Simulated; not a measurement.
# Calculated records

### Pt wire along [110], 14 atoms a period: bands along the axis

The cell holds 14 atoms: 14 Pt. Cell: a = 14.740 Å, b = 15.222 Å, c = 2.690 Å, α = 90.0°, β = 90.0°, γ = 90.0°. Vacuum lies along a and b. The structure's axis is c.

* method: DFT PBE, plane waves, PAW; relaxation of a wire's period; PAW set soft_1 (and 1 further level or step)
* program: unnamed code
* settings of one run: cutoff 420 eV, 1×1×29 k-mesh, Fermi-Dirac occupations, smearing width 0.05 eV, PAW set soft 1
* cost: 2 runs, 3.2 min in all on 4 threads of Intel Xeon Platinum 8559C (Emerald Rapids), shared host (the runs of this entry)
* notes: Values taken over the cell’s volume include its vacuum. Spin-orbit coupling is left out. Spin-orbit coupling is left out, which matters for the bands of heavy atoms.
* cell length, PBE: 2.690 Å
* ballistic conductance by band crossings, a lower bound, PBE: 17 G₀

Under PBE the cell's length is 2.69 Å, and the bands cross the Fermi level 17 times between Γ and Z, which gives a perfect wire at least 17 G₀ (opposite crossings within one step of the path cancel in such a count). No spin was allowed, though thin wires with open d shells can turn magnetic.

[Hosts, paths, dates, database ids (printed as entryN), source tags and the programs' standing remarks are cut or masked in the printed files.]
